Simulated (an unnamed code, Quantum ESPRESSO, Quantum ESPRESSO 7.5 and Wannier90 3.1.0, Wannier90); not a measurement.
## zigzag Ir chain, bond 2.30 Å, width 0.8 Å: Wannier functions and conductance

Aim: a Wannier model and the conductance steps that follow from it, for this wire: zigzag Ir chain, bond 2.30 Å, width 0.8 Å.

Program: Quantum ESPRESSO 7.5 and Wannier90 3.1.0. Level of theory: plane-wave DFT, PBE, GBRV ultrasoft pseudopotentials (cross-check by the unnamed code with PAW datasets). Results are calculated unless marked as measured.

## (1) The structure

The cell holds 2 atoms: 2 Ir. Cell: a = 9.000 Å, b = 8.000 Å, c = 4.313 Å, α = 90.0°, β = 90.0°, γ = 90.0°. Vacuum lies along a and b. The structure's axis is c.

Coordinates:

```cif
data_structure
_symmetry_space_group_name_H-M 'P 1'
_symmetry_Int_Tables_number 1
_cell_length_a 9.0000
_cell_length_b 8.0000
_cell_length_c 4.3128
_cell_angle_alpha 90.000
_cell_angle_beta 90.000
_cell_angle_gamma 90.000
_cell_volume 310.52
loop_
_atom_site_label
_atom_site_type_symbol
_atom_site_fract_x
_atom_site_fract_y
_atom_site_fract_z
_atom_site_occupancy
Ir1 Ir 0.95556 0.00000 0.00000 1
Ir2 Ir 0.04444 0.00000 0.50000 1
```

## (2) Ground state

Contents of scf.in:

```
&control
  prefix = 'scf'
  outdir = './out'
  pseudo_dir = './pseudo'
  calculation = 'scf'
  tprnfor = .true.
/
&system
  ibrav = 0
  nat = 2
  ntyp = 1
  ecutwfc = 34
  ecutrho = 170
  occupations = 'smearing'
  smearing = 'mv'
  degauss = 0.005
/
&electrons
  conv_thr = 1e-07
  mixing_beta = 0.4
  electron_maxstep = 120
  mixing_mode = 'local-TF'
/
ATOMIC_SPECIES
  Ir  192.2170  ir_pbe_v1.2.uspp.F.UPF
CELL_PARAMETERS angstrom
  9.00000000000000 0.00000000000000 0.00000000000000
  0.00000000000000 8.00000000000000 0.00000000000000
  0.00000000000000 0.00000000000000 4.31277173056956
ATOMIC_POSITIONS crystal
  Ir  -0.044444444400 0.000000000000 0.000000000000
  Ir  0.044444444400 0.000000000000 0.500000000000
K_POINTS automatic
  1 1 16 0 0 0
```

Command:

```bash
> OMP_NUM_THREADS=1 mpirun -n 2 pw.x -nk 1 -in scf.in > scf.out
```

Log:

```text
Program PWSCF v.7.5 starts
[citation notice left out]

     Parallel version (MPI & OpenMP), running on       2 processor cores
     Number of MPI processes:                 2
     Threads/MPI process:                     1

     MPI processes distributed on     1 nodes
[...]
Current dimensions of program PWSCF are:
     Max number of different atomic species (ntypx) = 10
     Max number of k-points (npk) =  40000
     Max angular momentum in pseudopotentials (lmaxx) =  4
     Message from routine setup:
     using ibrav=0 with symmetry is DISCOURAGED, use correct ibrav instead

     R & G space division:  proc/nbgrp/npool/nimage =       2
     Subspace diagonalization in iterative solution of the eigenvalue problem:
     a serial algorithm will be used

     Parallelization info
     --------------------
     sticks:   dense  smooth     PW     G-vecs:    dense   smooth      PW
     Min        1744    1393    392                39202    28010    4224
     Max        1745    1394    393                39203    28011    4225
     Sum        3489    2787    785                78405    56021    8449

     Using Slab Decomposition

     bravais-lattice index     =            0
     lattice parameter (alat)  =      17.0075  a.u.
     unit-cell volume          =    2095.4899 (a.u.)^3
     number of atoms/cell      =            2
     number of atomic types    =            1
     number of electrons       =        30.00
     number of Kohn-Sham states=           19
     kinetic-energy cutoff     =      34.0000  Ry
     charge density cutoff     =     170.0000  Ry
     scf convergence threshold =      1.0E-07
     mixing beta               =       0.4000
     number of iterations used =            8  local-TF  mixing
     Exchange-correlation= SLA  PW   PBE  PBE
                           (   1   4   3   4   0   0   0)

     celldm(1)=  17.007535  celldm(2)=   0.000000  celldm(3)=   0.000000
     celldm(4)=   0.000000  celldm(5)=   0.000000  celldm(6)=   0.000000

     crystal axes: (cart. coord. in units of alat)
               a(1) = (   1.000000   0.000000   0.000000 )
               a(2) = (   0.000000   0.888889   0.000000 )
               a(3) = (   0.000000   0.000000   0.479197 )

     reciprocal axes: (cart. coord. in units 2 pi/alat)
               b(1) = (  1.000000  0.000000  0.000000 )
               b(2) = (  0.000000  1.125000  0.000000 )
               b(3) = (  0.000000  0.000000  2.086825 )

     PseudoPot. # 1 for Ir read from file:
     ./pseudo/ir_pbe_v1.2.uspp.F.UPF
     Pseudo is Ultrasoft + core correction, Zval = 15.0
     Generated by new atomic code, or converted to UPF format
     Using radial grid of  983 points,  7 beta functions with:
                l(1) =   0
                l(2) =   0
                l(3) =   1
                l(4) =   1
                l(5) =   1
                l(6) =   2
                l(7) =   2
     Q(r) pseudized with  8 coefficients,  rinner =    1.400   1.400   1.400
                                                       1.400   1.400

     atomic species   valence    mass     pseudopotential
     Ir               15.00   192.21700     Ir( 1.00)

      8 Sym. Ops., with inversion, found ( 4 have fractional translation)

   Cartesian axes

     site n.     atom                  positions (alat units)
         1        Ir     tau(   1) = (  -0.0444444   0.0000000   0.0000000  )
         2        Ir     tau(   2) = (   0.0444444   0.0000000   0.2395984  )

     number of k points=     9  Marzari-Vanderbilt smearing, width (Ry)=  0.0050
                       cart. coord. in units 2pi/alat
        k(    1) = (   0.0000000   0.0000000   0.0000000), wk =   0.1250000
        k(    2) = (   0.0000000   0.0000000   0.1304266), wk =   0.2500000
        k(    3) = (   0.0000000   0.0000000   0.2608531), wk =   0.2500000
        k(    4) = (   0.0000000   0.0000000   0.3912797), wk =   0.2500000
        k(    5) = (   0.0000000   0.0000000   0.5217063), wk =   0.2500000
        k(    6) = (   0.0000000   0.0000000   0.6521328), wk =   0.2500000
        k(    7) = (   0.0000000   0.0000000   0.7825594), wk =   0.2500000
        k(    8) = (   0.0000000   0.0000000   0.9129860), wk =   0.2500000
        k(    9) = (   0.0000000   0.0000000  -1.0434125), wk =   0.1250000

     Dense  grid:    78405 G-vectors     FFT dimensions: (  72,  64,  36)

     Smooth grid:    56021 G-vectors     FFT dimensions: (  64,  60,  32)

     Estimated max dynamical RAM per process >     185.58 MB

     Estimated total dynamical RAM >     371.16 MB

     Initial potential from superposition of free atoms

     starting charge      28.9999, renormalised to      30.0000

     negative rho (up, down):  7.475E-01 0.000E+00
     Starting wfcs are   24 randomized atomic wfcs

     total cpu time spent up to now is        0.8 secs

     per-process dynamical memory:    38.0 Mb

     Self-consistent Calculation

     iteration #  1     ecut=    34.00 Ry     beta= 0.40
     Davidson diagonalization with overlap
     ethr =  1.00E-02,  avg # of iterations =  2.0

     negative rho (up, down):  7.519E-01 0.000E+00

     total cpu time spent up to now is        2.1 secs

     total energy              =    -363.16181485 Ry
     estimated scf accuracy    <       3.65601330 Ry

     iteration #  2     ecut=    34.00 Ry     beta= 0.40
[...]
negative rho (up, down):  7.452E-01 0.000E+00

[...]
total energy              =    -362.89955059 Ry
     estimated scf accuracy    <       1.02810057 Ry

     iteration #  3     ecut=    34.00 Ry     beta= 0.40
[...]
negative rho (up, down):  7.432E-01 0.000E+00

[...]
total energy              =    -363.05534371 Ry
     estimated scf accuracy    <       0.04674997 Ry

     iteration #  4     ecut=    34.00 Ry     beta= 0.40
[...]
negative rho (up, down):  7.338E-01 0.000E+00

[...]
total energy              =    -363.04967923 Ry
     estimated scf accuracy    <       0.02029247 Ry

     iteration #  5     ecut=    34.00 Ry     beta= 0.40
[...]
negative rho (up, down):  7.156E-01 0.000E+00

[...]
total energy              =    -363.04911517 Ry
     estimated scf accuracy    <       0.00899641 Ry

     iteration #  6     ecut=    34.00 Ry     beta= 0.40
[...]
negative rho (up, down):  6.736E-01 0.000E+00

[...]
total energy              =    -363.04700541 Ry
     estimated scf accuracy    <       0.00281034 Ry

     iteration #  7     ecut=    34.00 Ry     beta= 0.40
[...]
negative rho (up, down):  6.545E-01 0.000E+00

[...]
total energy              =    -363.04661930 Ry
     estimated scf accuracy    <       0.00073046 Ry

     iteration #  8     ecut=    34.00 Ry     beta= 0.40
[...]
negative rho (up, down):  6.388E-01 0.000E+00

[...]
total energy              =    -363.04625858 Ry
     estimated scf accuracy    <       0.00043878 Ry

     iteration #  9     ecut=    34.00 Ry     beta= 0.40
[...]
negative rho (up, down):  6.386E-01 0.000E+00

[...]
total energy              =    -363.04634060 Ry
     estimated scf accuracy    <       0.00000522 Ry

     iteration # 10     ecut=    34.00 Ry     beta= 0.40
[...]
negative rho (up, down):  6.383E-01 0.000E+00

[...]
total energy              =    -363.04634254 Ry
     estimated scf accuracy    <       0.00000414 Ry

     iteration # 11     ecut=    34.00 Ry     beta= 0.40
[...]
negative rho (up, down):  6.382E-01 0.000E+00

[...]
total energy              =    -363.04634315 Ry
     estimated scf accuracy    <       0.00000083 Ry

     iteration # 12     ecut=    34.00 Ry     beta= 0.40
[...]
negative rho (up, down):  6.382E-01 0.000E+00

[...]
End of self-consistent calculation

          k = 0.0000 0.0000 0.0000 (  7005 PWs)   bands (ev):

   -52.6484 -51.1515 -50.9502 -50.9431 -50.9248 -50.8961  -8.4123  -6.7105
    -4.9409  -4.7619  -4.5445  -4.1854  -4.0696  -3.7409  -3.5943  -2.6437
    -1.4863  -0.3808   0.2462

          k = 0.0000 0.0000 0.1304 (  7019 PWs)   bands (ev):

   -52.6355 -51.1493 -51.0292 -50.9270 -50.8937 -50.8808  -8.3990  -6.6902
    -4.9941  -4.8836  -4.7019  -4.0470  -3.8851  -3.6511  -3.6411  -2.6480
    -1.5481  -0.3268   0.3451

          k = 0.0000 0.0000 0.2609 (  7017 PWs)   bands (ev):

   -52.5973 -51.1430 -51.1276 -50.9335 -50.8865 -50.8310  -8.3597  -6.6296
    -5.3575  -5.0491  -4.6039  -3.9802  -3.7771  -3.5443  -3.4067  -2.6527
    -1.6983  -0.1594   0.6027

          k = 0.0000 0.0000 0.3913 (  7013 PWs)   bands (ev):

   -52.5349 -51.2411 -51.1326 -50.9441 -50.8750 -50.7961  -8.2969  -6.5291
    -5.8244  -5.0329  -4.4979  -3.9891  -3.8720  -3.3441  -3.0599  -2.6405
    -1.8830   0.1308   0.9548

          k = 0.0000 0.0000 0.5217 (  7011 PWs)   bands (ev):

   -52.4500 -51.3680 -51.1188 -50.9584 -50.8598 -50.7747  -8.2119  -6.3894
    -6.2626  -4.9222  -4.3776  -4.2566  -3.7269  -3.3070  -2.6583  -2.6286
    -2.0773   0.5409   1.2291

          k = 0.0000 0.0000 0.6521 (  7009 PWs)   bands (ev):

   -52.3455 -51.5053 -51.1018 -50.9757 -50.8421 -50.7652  -8.1031  -6.6616
    -6.2120  -4.7142  -4.5571  -4.2373  -3.5513  -3.3793  -2.6865  -2.2767
    -2.2371   0.5128   1.0484

[...]
the Fermi energy is    -2.6871 ev

!    total energy              =    -363.04634334 Ry
     estimated scf accuracy    <       0.00000007 Ry
     smearing contrib. (-TS)   =      -0.00103254 Ry
     internal energy E=F+TS    =    -363.04531080 Ry

     The total energy is F=E-TS. E is the sum of the following terms:
     one-electron contribution =    -474.69524968 Ry
     hartree contribution      =     236.65651814 Ry
     xc contribution           =    -100.25199857 Ry
     ewald contribution        =     -24.75458069 Ry

     convergence has been achieved in  12 iterations

     negative rho (up, down):  6.382E-01 0.000E+00

     Forces acting on atoms (cartesian axes, Ry/au):

     atom    1 type  1   force =    -0.04874214    0.00000000    0.00000000
     atom    2 type  1   force =     0.04874214    0.00000000    0.00000000

     Total force =     0.068932     Total SCF correction =     0.000274

[...]
=------------------------------------------------------------------------------=
   JOB DONE.
=------------------------------------------------------------------------------=
```

Wall time 17 s (2 MPI ranks of Arm Neoverse V1, shared host); peak memory 0.45 GiB.

Numbers from this step:

* free energy: -4939.4971 eV
* Fermi energy: -2.687 eV

The program's own clock; routines nest. Time by routine:

| routine | wall time (s) | calls |
| --- | --- | --- |
| PWSCF | 16.91 | 1 |
| electrons | 15.8 | 1 |
| c_bands | 8.09 | 12 |
| cegterg | 7.68 | 108 |
| h_psi | 6.18 | 417 |
| fftw | 5.88 | 12338 |
| vloc_psi | 5.42 | 417 |
| sum_band | 3.55 | 12 |
| newd | 2.22 | 13 |
| mix_rho | 1.75 | 12 |
| ffts | 0.93 | 1378 |
| init_run | 0.69 | 1 |
| calbec | 0.56 | 561 |
| h_psi:calbec | 0.37 | 417 |

The run needed 12 iterations to bring the estimated error under 1e-07 Ry; the largest force on any atom, held or free, is 1.25 eV/Å.

## (3) Full uniform mesh without symmetry

Wannier90 needs the states on a whole uniform mesh, listed point by point, without symmetry.

nscf.in, as its differences from the input of step 2:

```diff
@@ -1,7 +1,6 @@
 &control
-  prefix = 'scf'
+  prefix = 'nscf'
   outdir = './out'
   pseudo_dir = './pseudo'
-  calculation = 'scf'
-  tprnfor = .true.
+  calculation = 'nscf'
 /
@@ -16,5 +15,8 @@
   degauss = 0.005
+  nosym = .true.
+  noinv = .true.
+  nbnd = 39
 /
 &electrons
-  conv_thr = 1e-07
+  conv_thr = 1e-09
   mixing_beta = 0.4
@@ -22,2 +24,3 @@
   mixing_mode = 'local-TF'
+  diago_full_acc = .true.
 /
@@ -32,3 +35,11 @@
   Ir  0.044444444400 0.000000000000 0.500000000000
-K_POINTS automatic
-  1 1 16 0 0 0
+K_POINTS crystal
+8
+  0.0000000000 0.0000000000 0.0000000000 0.125
+  0.0000000000 0.0000000000 0.1250000000 0.125
+  0.0000000000 0.0000000000 0.2500000000 0.125
+  0.0000000000 0.0000000000 0.3750000000 0.125
+  0.0000000000 0.0000000000 0.5000000000 0.125
+  0.0000000000 0.0000000000 0.6250000000 0.125
+  0.0000000000 0.0000000000 0.7500000000 0.125
+  0.0000000000 0.0000000000 0.8750000000 0.125
```

Command:

```bash
> cp -r out/scf.save out/nscf.save
> cp out/scf.xml out/nscf.xml
> OMP_NUM_THREADS=1 mpirun -n 2 pw.x -nk 1 -in nscf.in > nscf.out
```

Log:

```text
[banner, memory and clock lines left out]
Program PWSCF v.7.5 starts
[citation notice left out]

[...]
bravais-lattice index     =            0
     lattice parameter (alat)  =      17.0075  a.u.
     unit-cell volume          =    2095.4899 (a.u.)^3
     number of atoms/cell      =            2
     number of atomic types    =            1
     number of electrons       =        30.00
     number of Kohn-Sham states=           39
     kinetic-energy cutoff     =      34.0000  Ry
     charge density cutoff     =     170.0000  Ry
     Exchange-correlation= SLA  PW   PBE  PBE
                           (   1   4   3   4   0   0   0)

[...]
PseudoPot. # 1 for Ir read from file:
     ./pseudo/ir_pbe_v1.2.uspp.F.UPF
     Pseudo is Ultrasoft + core correction, Zval = 15.0
     Generated by new atomic code, or converted to UPF format
     Using radial grid of  983 points,  7 beta functions with:
                l(1) =   0
                l(2) =   0
                l(3) =   1
                l(4) =   1
                l(5) =   1
                l(6) =   2
                l(7) =   2
     Q(r) pseudized with  8 coefficients,  rinner =    1.400   1.400   1.400
                                                       1.400   1.400

     atomic species   valence    mass     pseudopotential
     Ir               15.00   192.21700     Ir( 1.00)

     No symmetry found

[...]
number of k points=     8  Marzari-Vanderbilt smearing, width (Ry)=  0.0050
[...]
Dense  grid:    78405 G-vectors     FFT dimensions: (  72,  64,  36)

     Smooth grid:    56021 G-vectors     FFT dimensions: (  64,  60,  32)

     The potential is recalculated from file :
     ./out/nscf.save/charge-density

     negative rho (up, down):  6.382E-01 0.000E+00
     Starting wfcs are   24 randomized atomic wfcs +   15 random wfcs

     Band Structure Calculation
     Davidson diagonalization with overlap

     ethr =  3.33E-12,  avg # of iterations = 75.9
     Minimization algorithm failed to find Fermi energy: reverting to bisection
     Possible cause: smearing is larger than the electronic band-gap.

     End of band structure calculation

          k = 0.0000 0.0000 0.0000 (  7005 PWs)   bands (ev):

   -52.6470 -51.1505 -50.9489 -50.9423 -50.9238 -50.8953  -8.4116  -6.7098
    -4.9401  -4.7616  -4.5438  -4.1845  -4.0690  -3.7403  -3.5937  -2.6431
    -1.4853  -0.3806   0.2462   2.0590   3.2143   3.7677   4.4620   4.6986
     4.8018   5.1007   6.8583   7.1795   8.1557   8.2007   8.2797   8.4928
     8.9347   8.9646   9.9006   9.9010  10.1079  10.1529  10.1605

          k = 0.0000 0.0000 0.2609 (  7017 PWs)   bands (ev):

   -52.5960 -51.1420 -51.1265 -50.9325 -50.8857 -50.8300  -8.3590  -6.6289
    -5.3568  -5.0485  -4.6035  -3.9796  -3.7765  -3.5436  -3.4060  -2.6521
    -1.6974  -0.1591   0.6027   2.1759   2.8026   3.3295   4.6367   4.7849
     4.9315   5.2135   6.8181   7.1104   7.4185   7.9763   8.1533   8.3586
     8.9264   8.9598   9.1347   9.4156   9.9726   9.9857  10.2240

[...]
the Fermi energy is    -2.6805 ev
     (compare with:    -2.6871 eV, computed in scf)

[...]
```

Elapsed: 32 s, on 2 MPI ranks; peak memory 0.19 GiB.

Numbers from this step:

```
Fermi energy : -2.680 eV
```

The program's own clock; routines nest. Time by routine:

| routine | wall time (s) | calls |
| --- | --- | --- |
| PWSCF | 31.02 | 1 |
| electrons | 30.5 | 1 |
| c_bands | 30.5 | 1 |
| cegterg | 29.97 | 35 |
| h_psi | 18.11 | 650 |
| vloc_psi | 16.09 | 650 |
| fftw | 14.67 | 29636 |
| cdiaghg | 1.07 | 615 |
| h_psi:calbec | 1 | 650 |
| calbec | 0.99 | 650 |
| add_vuspsi | 0.95 | 650 |
| s_psi | 0.94 | 650 |
| init_run | 0.38 | 1 |
| g_psi | 0.21 | 607 |

(Continued in part 2 of 5.)

[Logs are printed without paths, hosts, clocks, repeated set-up lines and the standing remarks that a program may print on its own settings, such as how far it seeks lower states.]

[Hosts, paths, dates, database ids (printed as entryN), source tags and the programs' standing remarks are cut or masked in the printed files.]

[Maps of the electrostatic potential energy from the unnamed code leave out the sawtooth potential of an applied field or a dipole correction, so their vacuum need not be flat; planar profiles and work functions include it.]
